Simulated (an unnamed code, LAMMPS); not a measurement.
# Ca2+ PF6- in sulfolane and 1,3-dioxolane at 350 K (197 atoms): a short ab initio trajectory, part 3 of 3

How do the atoms of Ca2+ PF6- in sulfolane and 1,3-dioxolane at 350 K (197 atoms) move, and what local order do they keep?

unnamed code; Kohn-Sham DFT, PBEsol, PAW (set soft_2), plane waves.

The cell: 22 O, 4 S, 37 C, 74 H, 8 P, 48 F and 4 Ca. The network of contacts between molecules at the start is that of the classical potential that made the cell. The functional has no dispersion term. The density was typed from a rule of thumb and may lie off the real one at this temperature. Sampling is at Γ alone, for a cell whose shortest periodic width is 13 Å.

So far. Step 4 (Dynamics started at 350 K): Over the second half of 35 fs the temperature averages 407 K with swings of 15 K r.m.s. The conserved energy stays within 0.080 meV/atom, peak to peak. From first frame to last H has the largest mean square displacement, 0.14 Å² at the end; the farthest move is 0.80 Å. The mean temperature of 407 K lies well off the 350 K of the input, so the thermostat hasn't yet brought the run to equilibrium. The run spans 0.04 ps, too short for its means to be equilibrium values.

## 6. Single point at the last frame

The last frame is solved again with fuller output, to read the electronic structure of a thermally displaced geometry.

File input.yaml:

```yaml
crystal:
  lattice:
    - [13.2945, 0.0, 0.0]
    - [0.0, 13.2945, 0.0]
    - [0.0, 0.0, 13.2945]
  atoms:
    - { symbol: O, position: [0.06022, 0.59706, 0.79576] }
    - { symbol: S, position: [0.07006, 0.53068, 0.8813] }
    - { symbol: O, position: [0.13739, 0.44653, 0.87591] }
    - { symbol: C, position: [0.08314, 0.60039, 0.00092] }
    - { symbol: C, position: [0.9815, 0.5918, 0.05196] }
    - { symbol: C, position: [0.90179, 0.56889, 0.97305] }
    - { symbol: C, position: [0.9437, 0.48206, 0.91297] }
    - { symbol: H, position: [0.09894, 0.6769, 0.97537] }
    - { symbol: H, position: [0.13952, 0.56239, 0.04814] }
    - { symbol: H, position: [0.96794, 0.66247, 0.0868] }
    - { symbol: H, position: [0.9848, 0.52667, 0.09564] }
    - { symbol: H, position: [0.89399, 0.63304, 0.91498] }
    - { symbol: H, position: [0.83565, 0.55387, 0.01698] }
    - { symbol: H, position: [0.96517, 0.41942, 0.96199] }
    - { symbol: H, position: [0.89961, 0.45527, 0.84653] }
    - { symbol: O, position: [0.67164, 0.22874, 0.33164] }
    - { symbol: S, position: [0.75969, 0.22546, 0.40212] }
    - { symbol: O, position: [0.80007, 0.32028, 0.43291] }
    - { symbol: C, position: [0.72984, 0.15457, 0.51417] }
    - { symbol: C, position: [0.81129, 0.07171, 0.50294] }
    - { symbol: C, position: [0.83175, 0.04059, 0.39752] }
    - { symbol: C, position: [0.85008, 0.13634, 0.34419] }
    - { symbol: H, position: [0.65521, 0.11828, 0.50752] }
    - { symbol: H, position: [0.75119, 0.20195, 0.57668] }
    - { symbol: H, position: [0.79971, 0.01039, 0.56308] }
    - { symbol: H, position: [0.87439, 0.11109, 0.53481] }
    - { symbol: H, position: [0.76654, 0.00179, 0.36123] }
    - { symbol: H, position: [0.89289, 0.98572, 0.39093] }
    - { symbol: H, position: [0.92361, 0.17526, 0.3619] }
    - { symbol: H, position: [0.83335, 0.14465, 0.25848] }
    - { symbol: O, position: [0.76952, 0.61294, 0.60962] }
    - { symbol: S, position: [0.84046, 0.64619, 0.5374] }
    [... 159 atom lines left out ...]
    - { symbol: F, position: [0.81529, 0.81884, 0.71186] }
    - { symbol: F, position: [0.81443, 0.92993, 0.82453] }
    - { symbol: Ca, position: [0.10757, 0.68988, 0.64377] }
    - { symbol: Ca, position: [0.25756, 0.35693, 0.80337] }
    - { symbol: Ca, position: [0.71724, 0.84256, 0.94709] }
    - { symbol: Ca, position: [0.56886, 0.28698, 0.20044] }
kpoints:
  mp_grid: { grid: [1, 1, 1] }
hamiltonian:
  xc: pbesol
scf:
  occupations: { method: fermi_dirac, width: 0.05 }
output:
  forces: true
  stress: true
  populations: true
  dos:
    method: { smearing: { sigma: 0.15 } }
    de: 0.1
    projected: { site_lists: { C: [C], Ca: [Ca], F: [F], H: [H], O: [O] } }
  eigenvalues: true
  write_density: true
  write_potential: true
  volumetric_format: npy
  elf: true
```

On the command line:

```sh
$ dft run input.yaml --threads 4 --pin off --max-ram 8192MiB --backend cpu --events-out ev --progress --plain --runs-dir out
```

Numbers of over 12 decimals in the logs are rounded to 6 here.

The log of the run:

```text
[...]
Crystal: 197 atoms, lattice volume = 2349.720 Å³
Basis set: ecut = 420 eV, 45961 PW (Γ), exchange–correlation on 180×180×180 points (8 copies of the dense FFT grid, shifted against one another)
Bands: 594, of which v1, the nominal top of the filled ones, is band 397 counted from 1 (396 counted from 0)
Symmetry: 1 space group operations
[...]
k-points: 1
[...]
SCF iter   1: F=—  HF=-77706.900122 eV  |F-HF|=—  |Δ(HF+E_count)|=         —  Δρ=1.04e-2  dr2=2.15e0  ethr=1.77e-3  ⟨swp⟩=8.0  Hψ=3519  notcnv=0  defer=145
[...]
SCF iter  11: F=-77706.240877 eV  HF=-77706.240877 eV  |F-HF|=2.79e-8  |Δ(HF+E_count)|=   8.89e-8  Δρ=1.37e-6  dr2=4.56e-8  ethr=1.26e-11  ⟨swp⟩=29.0  Hψ=6270  notcnv=0
SCF 1 converged in 11 iterations: F = -77706.240877 eV  dr2 = 4.56e-8
[...]
WARN: The input density's exchange-correlation potential varies sharply where the density is thin. Do not read a vacuum level from v_tot or v_xc, or from such a field of the output density. On a cell that repeats whose density bears no net charge and no dipole along the vacuum's axis use v_es (v_loc + v_h of the components); [...]
SCF converged after 11 iterations
Free energy (F): -77706.240877 eV
[...]
Internal energy: -77706.240877 eV  (E = F + TS)
E sigma→0 (E₀):  -77706.240877 eV
Fermi energy:    2.652883 eV
[...]
--- Forces (eV/Å), atoms counted from 1 ---
  atom   1  O      0.03170035     0.36823375    -0.50754039
  atom   2  S     -3.05578322     0.10475023     1.37124849
  atom   3  O      1.26241484    -1.05339295    -0.03250728
  atom   4  C      0.07423952    -0.50168524    -0.73297904
  atom   5  C      0.44634456     0.74969538    -2.51992786
  atom   6  C      0.95732575     1.14162570    -1.49006317
  atom   7  C      0.44570166     0.03885483    -0.33160935
  atom   8  H      0.41136736     0.19168590     0.23120726
  atom   9  H      0.41505354     0.35054799    -0.44363779
  atom  10  H     -0.44225422     0.74164756     1.11600076
  atom  11  H      0.03738765    -1.25159484     1.88885098
  atom  12  H     -0.37011713    -0.83583744     1.34243463
  atom  13  H     -0.90847718    -0.30318176    -0.21519197
  atom  14  H     -0.10886948    -0.17657073    -0.20567894
[...]
atom 196  Ca     0.09096783     0.17562437    -0.00709712
  atom 197  Ca    -0.30875211     0.38338957    -0.11514532
  max |Σ_I F_I| component: 2.57e-4 eV/Å
--- Stress (GPa, compression-positive) ---
        0.904147      -0.522303      -0.502903
       -0.522303       0.992042       0.132806
       -0.502902       0.132806       1.152804
  P = ⅓ Tr σ = 1.0163 GPa (10.163 kbar)
--- Band table (eV) ---
[...]
--- Löwdin populations: 197 sites ---
  site symbol       q [e]
     0      O      6.7606
     1      S      3.9407
     2      O      6.7969
[...]
196     Ca      8.2462
  spilling = 0.012823 (of n_electrons = 794.000000)
```

The job ended after 2.3 min (4 threads of Arm Neoverse N1, shared host; peak memory 3.7 GiB).

The program notes that the exchange-correlation potential is rough where the density is thin.

Read from the output:

```
free energy                                      : -77706.2409 eV
free energy per atom                             : -394.4479 eV/atom
SCF cycles                                       : 11
pressure                                         : 1.016 GPa
r.m.s. force component                           : 1.005 eV/Å
longest force                                    : 5.306 eV/Å
Fermi energy                                     : 2.653 eV
gap (highest filled to lowest empty level) : 4.433 eV
spilling of the projection                       : 0.01282
```

Neighbours are counted within 1.34 Å (H-C), 2.00 Å (F-P), 3.10 Å (F-Ca), 1.85 Å (C-C), 1.73 Å (C-O), 2.21 Å (C-S), 3.02 Å (O-Ca), 1.93 Å (O-S), cutoffs set anew for this text.

Length of the force by element and coordination:

| element | coordination | atoms | mean length of the force (eV/Å) | spread | least | most |
| --- | --- | --- | --- | --- | --- | --- |
| C | all | 37 | 2.20 | 0.993 | 0.427 | 5.22 |
| Ca | all | 4 | 0.470 | 0.162 | 0.198 | 0.619 |
| Ca | 8 | 3 | 0.459 | 0.186 | 0.198 | 0.619 |
| Ca | 9 | 1 | 0.505 | 0 | 0.505 | 0.505 |
| F | all | 48 | 1.41 | 0.560 | 0.396 | 2.83 |
| F | 1 | 25 | 1.49 | 0.592 | 0.396 | 2.83 |
| F | 2 | 23 | 1.31 | 0.505 | 0.446 | 2.38 |
| H | all | 74 | 1.10 | 0.694 | 0.115 | 3.77 |
| O | all | 22 | 1.38 | 0.939 | 0.471 | 4.91 |
| O | 1 | 3 | 2.93 | 1.52 | 1.20 | 4.91 |
| O | 2 | 14 | 1.02 | 0.372 | 0.471 | 1.64 |
| O | 3 | 5 | 1.45 | 0.541 | 0.853 | 2.25 |
| P | all | 8 | 1.84 | 0.760 | 0.928 | 3.62 |
| S | all | 4 | 3.37 | 1.22 | 1.99 | 5.31 |

Löwdin charges by element and coordination (they lack the spilled electrons, 0.052 e an atom on average):

| element | coordination | atoms | mean charge (e) | spread | least | most |
| --- | --- | --- | --- | --- | --- | --- |
| C | all | 37 | -0.168 | 0.196 | -0.476 | 0.143 |
| Ca | all | 4 | 1.75 | 0.0029 | 1.75 | 1.75 |
| Ca | 8 | 3 | 1.75 | 0.0017 | 1.75 | 1.75 |
| Ca | 9 | 1 | 1.75 | 0 | 1.75 | 1.75 |
| F | all | 48 | -0.461 | 0.0356 | -0.543 | -0.408 |
| F | 1 | 25 | -0.438 | 0.0168 | -0.475 | -0.408 |
| F | 2 | 23 | -0.485 | 0.0346 | -0.543 | -0.425 |
| H | all | 74 | 0.207 | 0.0239 | 0.119 | 0.255 |
| O | all | 22 | -0.507 | 0.207 | -0.845 | -0.292 |
| O | 1 | 3 | -0.710 | 0.01 | -0.724 | -0.701 |
| O | 2 | 14 | -0.501 | 0.234 | -0.845 | -0.292 |
| O | 3 | 5 | -0.406 | 0.0145 | -0.427 | -0.386 |
| P | all | 8 | 2.39 | 0.0204 | 2.35 | 2.42 |
| S | all | 4 | 2.06 | 0.0143 | 2.04 | 2.08 |

Density of states as counts of states in windows of 1 eV (from the Fermi level), total and the larger projections:

| from (eV) | to (eV) | total | F p | C p | O p | H s |
| --- | --- | --- | --- | --- | --- | --- |
| -10 | -9 | 47.0 | 9.5 | 15.1 | 10.3 | 5.0 |
| -9 | -8 | 73.3 | 43.3 | 11.6 | 7.4 | 5.4 |
| -8 | -7 | 73.8 | 35.8 | 16.7 | 8.9 | 7.3 |
| -7 | -6 | 104.9 | 68.9 | 16.8 | 9.3 | 7.5 |
| -6 | -5 | 91.0 | 53.3 | 16.0 | 14.2 | 5.3 |
| -5 | -4 | 50.2 | 15.5 | 10.8 | 17.2 | 4.7 |
| -4 | -3 | 23.0 | 0.2 | 5.4 | 13.2 | 3.2 |
| -3 | -2 | 17.2 | 0.1 | 2.0 | 11.1 | 3.6 |
| -2 | 1 | 0.0 | 0.0 | 0.0 | 0.0 | 0.0 |
| 1 | 2 | 0.1 | 0.0 | 0.0 | 0.0 | 0.0 |
| 2 | 3 | 22.9 | 1.7 | 1.5 | 0.8 | 2.3 |
| 3 | 4 | 59.3 | 2.2 | 6.5 | 2.4 | 6.4 |
| 4 | 5 | 53.6 | 1.5 | 9.9 | 2.6 | 7.8 |

Between -26 and -10 eV lie 249 more states.

The stored curve holds about 729 of the 794 electrons; the rest, give or take the few that broadening carries across the Fermi level, lie in deeper levels below its range.

Not all projections were asked for or kept, so they needn't add up to the total.

The levels nearest the highest filled one (over half full), pooled over k-points and spins:

| level less the highest filled one (eV) | occupation |
| --- | --- |
| -0.481 | 2 |
| -0.438 | 2 |
| -0.428 | 2 |
| -0.387 | 2 |
| -0.1 | 2 |
| 0 | 2 |
| 4.43 | 0 |
| 4.67 | 0 |
| 4.76 | 0 |
| 4.83 | 0 |
| 4.86 | 0 |
| 4.96 | 0 |

Valence density in the ac plane at fractional y = 0.272, with atoms of C and H and O and F and Ca within 0.2 Å of it. It is the smooth field of the valence electrons, not physical close to the nuclei.

Values in units of 1e0 e/Å³, 13 rows by 16 columns, each cell a mean:
```
0.0 0.0 0.0 0.4 1.2 0.4 4.6 2.0 0.1 0.0 0.0 0.1 0.0 0.0 0.0 0.0
0.1 0.0 0.0 0.1 0.1 0.1 2.2 1.0 0.0 0.0 0.0 0.0 0.1 0.1 0.1 0.1
0.8 0.1 0.0 0.1 0.2 0.1 0.1 0.0 0.0 0.0 0.0 0.0 0.2 0.5 0.3 1.3
1.1 0.1 0.0 0.0 0.0 0.1 1.0 0.4 0.0 0.0 0.0 0.0 0.4 2.7 1.0 1.4
0.1 0.0 0.0 0.0 0.0 0.3 1.3 1.1 0.4 0.0 0.0 0.0 0.4 2.9 1.1 0.8
0.1 0.1 0.4 0.1 0.0 0.2 0.4 3.0 3.5 0.2 0.0 0.0 0.1 0.1 0.1 0.3
0.0 0.1 0.7 0.2 0.0 0.0 0.0 0.3 0.3 0.0 0.0 0.1 0.4 0.2 0.0 0.0
0.0 0.0 0.0 0.0 0.1 0.4 0.2 0.0 0.0 0.0 0.2 0.5 1.7 0.8 0.1 0.0
0.4 0.3 0.0 0.1 0.5 1.6 0.7 0.2 0.0 0.1 1.1 0.9 0.4 0.1 0.0 0.0
1.4 0.9 0.1 0.0 0.3 0.8 0.6 0.4 0.6 1.2 0.3 0.2 0.0 0.0 0.2 0.5
1.0 1.0 0.7 0.3 0.0 0.1 0.1 0.1 1.9 3.7 0.3 0.0 0.0 0.0 0.7 1.5
0.3 0.2 0.3 0.2 0.1 0.7 2.0 0.2 0.2 0.2 0.3 1.5 0.2 0.0 0.3 1.0
0.1 0.0 0.0 0.5 1.4 0.6 1.0 0.3 0.3 0.1 0.8 5.1 0.5 0.0 0.2 0.7
```
Columns run along a (13.3 Å), rows up along c (13.3 Å). Atoms in or near the plane, at fractional coordinates: C at (0.34, 0.32), C at (0.04, 0.23), H at (0.05, 0.31), H at (0.18, 0.16), O at (0.84, 0.68), O at (0.50, 0.57), F at (0.42, 0.93), F at (0.71, 0.05), Ca at (0.57, 0.20).

ELF in the ac plane at fractional y = 0.272, with atoms of C and H and O and F and Ca within 0.2 Å of it. It is the smooth field of the valence electrons, not physical close to the nuclei.

Ten even steps from '0' (0.01 × 1e-1) to '9' (9.96 × 1e-1), each cell a mean:
```
0000000478851366631000001243100000110
0000000124311575774000000000000000011
2000000000001577774000000000355200244
1000000000000123320000000004999721232
5420000000000001000000000005898632256
7863000000000367630001100000124431267
7762000000001467630001100000257653256
3210000000001257630000000001587466555
6200000000145664454442000000378764688
9500133200179975776885100011013311799
7102677620025522676785100011000000599
1014677640000001588752000000012200023
0002465410000100134310000013456631000
0000011000026984000000011236777631000
2442000011148996000001456544676310000
8999500012345762111001588764442100001
8999600001453354553000268874110000002
5676300001587446762255313553000014433
5147534310242114522688851010000168877
4477689971000000002788861000000257875
1123589971003565200255410243200012453
4111134310014777401110015777620014787
4122000135313676213530027768740027999
2001000478752233112541015788620015897
```
Columns run along a (13.3 Å), rows up along c (13.3 Å). Atoms in or near the plane, at fractional coordinates: C at (0.34, 0.32), C at (0.04, 0.23), H at (0.05, 0.31), H at (0.18, 0.16), O at (0.84, 0.68), O at (0.50, 0.57), F at (0.42, 0.93), F at (0.71, 0.05), Ca at (0.57, 0.20).

Mean Löwdin charges: C -0.17, Ca +1.75, F -0.46, H +0.21, O -0.51, P +2.39 e (they miss 1.3 % of the electrons, so they add up to more than the cell's charge).

The surroundings of S47, which bears the longest force, nearest first, numbered as they follow in the input and with coordinates relative to it.

| atom | x | y | z | distance (Å) | bonds | Löwdin charge (e) | Fx | Fy | Fz (eV/Å) |
| --- | --- | --- | --- | --- | --- | --- | --- | --- | --- |
| S47 | 0.00 | 0.00 | 0.00 | 0.00 | 4 | 2.06 | -5.25 | -0.76 | 0.14 |
| O48 | 1.37 | -0.05 | -0.18 | 1.38 | 1 | -0.70 | 4.90 | 0.02 | -0.35 |
| O46 | -0.70 | 1.26 | -0.36 | 1.49 | 2 | -0.83 | 0.11 | -0.31 | -0.40 |
| C49 | -0.56 | -0.46 | 1.67 | 1.82 | 4 | -0.48 | 0.95 | 0.09 | -0.76 |
| C52 | -0.71 | -1.53 | -0.87 | 1.89 | 4 | -0.46 | -1.14 | 0.89 | 2.34 |
| H54 | 0.35 | -0.70 | 2.21 | 2.35 | 1 | 0.22 | 0.44 | -0.31 | 0.17 |
| H60 | -1.53 | -1.16 | -1.48 | 2.42 | 1 | 0.23 | -0.62 | -0.01 | -0.23 |
| H53 | -1.03 | 0.34 | 2.17 | 2.43 | 1 | 0.25 | -0.39 | 1.47 | 0.40 |
| H59 | 0.04 | -1.96 | -1.44 | 2.43 | 1 | 0.25 | 1.72 | -0.33 | -1.50 |
| C50 | -1.50 | -1.57 | 1.48 | 2.63 | 4 | -0.29 | -1.54 | -2.21 | -0.37 |
| C51 | -1.04 | -2.52 | 0.28 | 2.74 | 4 | -0.30 | -4.04 | 3.30 | -0.15 |
| H58 | -0.20 | -3.05 | 0.44 | 3.09 | 1 | 0.21 | 3.08 | -1.87 | 1.09 |
| F148 | 1.72 | 2.45 | 0.96 | 3.14 | 2 | -0.43 | -0.64 | -1.25 | -1.92 |
| H55 | -2.58 | -1.25 | 1.31 | 3.16 | 1 | 0.20 | 1.24 | 0.14 | -0.32 |

The column of bonds counts only the pairs H-C within 1.34 Å, F-P within 2.00 Å, F-Ca within 3.10 Å, C-C within 1.85 Å, C-O within 1.73 Å, C-S within 2.21 Å, O-Ca within 3.02 Å, O-S within 1.93 Å; other neighbours, such as metal atoms beside each other in a compound, aren't counted, and periodic images can show an atom twice.

## 7. Outcome

| Property | Result |
| --- | --- |
| mean temperature, second half | 407 K |
| temperature swing, second half | 14.78 K |
| mean pressure, second half | -1.105 GPa |
| slope of the conserved energy against time, by least squares | -0.0859 meV/atom/ps |
| free energy per atom | -394.4479 eV/atom |
| pressure | 1.016 GPa |
| r.m.s. force component | 1.005 eV/Å |
| gap (highest filled to lowest empty level) | 4.433 eV |
| wall time of the 3 DFT runs | 54 min |

Over the second half of 35 fs the temperature averages 407 K with swings of 15 K r.m.s. The conserved energy stays within 0.080 meV/atom, peak to peak. The mean temperature of 407 K lies well off the 350 K of the input, so the thermostat hasn't yet brought the run to equilibrium. The run spans 0.04 ps, too short for its means to be equilibrium values. Counting bonds as in the table, all C atoms have 4, 75 % of Ca atoms have 8, 52 % of F atoms have 1 and all H atoms have 1 bonded neighbour. Between filled and empty levels lie 4.43 eV (at Γ alone); a semilocal functional tends to put such gaps too low. In a disordered cell it changes from sample to sample and from frame to frame.

What to keep in mind: The network of contacts between molecules at the start is that of the classical potential that made the cell; DFT moved the atoms only locally, and no bond changed. The pressure of a single frame lacks the kinetic term, about 0.47 GPa here.

[Logs are printed without paths, hosts, clocks, repeated set-up lines and the standing remarks that a program may print on its own settings, such as how far it seeks lower states.]

[Hosts, paths, dates, database ids (printed as entryN), source tags and the programs' standing remarks are cut or masked in the printed files.]
